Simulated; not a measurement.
```
GePt (model cell, started as wurtzite): from the cell to its phonons
1.0
     3.92831    0.00000    0.00000
    -1.96416    3.40202    0.00000
     0.00000    0.00000    6.68080
Pt Ge
2 2
Direct
  0.33333 0.66667 0.00379
  0.66667 0.33333 0.50379
  0.33333 0.66667 0.37121
  0.66667 0.33333 0.87121
# method: DFT PBE, scalar-relativistic, plane waves, PAW
# program: unnamed code
# settings of one run: cutoff 420 eV, 12×12×6 k-mesh, 2×2×2 q-mesh, Methfessel-Paxton occupations, smearing width 0.2 eV
# cost: 4 runs, 16 min in all on 4 threads of Arm Neoverse V1, shared host (the runs of this entry)
# notes: The structure was built from a prototype and need not be the compound’s stable phase. The program’s warnings: eigensolver not converged, phonon interpolation lacks quadrupole term and vibrations at or below zero. With no gap, or one that is small against the smearing, the frequencies hang on the k mesh and the smearing, most of all near Kohn anomalies. Spin-orbit coupling is left out, which can matter for the heavy elements here. A phonon run warned that its eigensolver left some bands unconverged in a pass. The starting cell was built on a prototype and not taken from a measurement, so the phase need not exist. [rest of the remark cut]
# space group after relaxation (within 0.01 Å): P6_3mc
# volume per atom: 22.3 Å³
# electronic character: no gap on this mesh
# highest optical mode at the zone centre (no LO-TO term): 222 cm⁻¹
# lowest optical zone-centre mode: 11.0 cm⁻¹
# lowest mode on the q mesh (acoustic modes at Γ apart): -21.8 cm⁻¹
# highest frequency on the path or at a solved wavevector: 223 cm⁻¹
# imaginary modes on the 2×2×2 q mesh: yes
```

[Logs are printed without paths, hosts, clocks, repeated set-up lines and the standing remarks that a program may print on its own settings, such as how far it seeks lower states.]

[Hosts, paths, dates, database ids (printed as entryN), source tags and the programs' standing remarks are cut or masked in the printed files.]
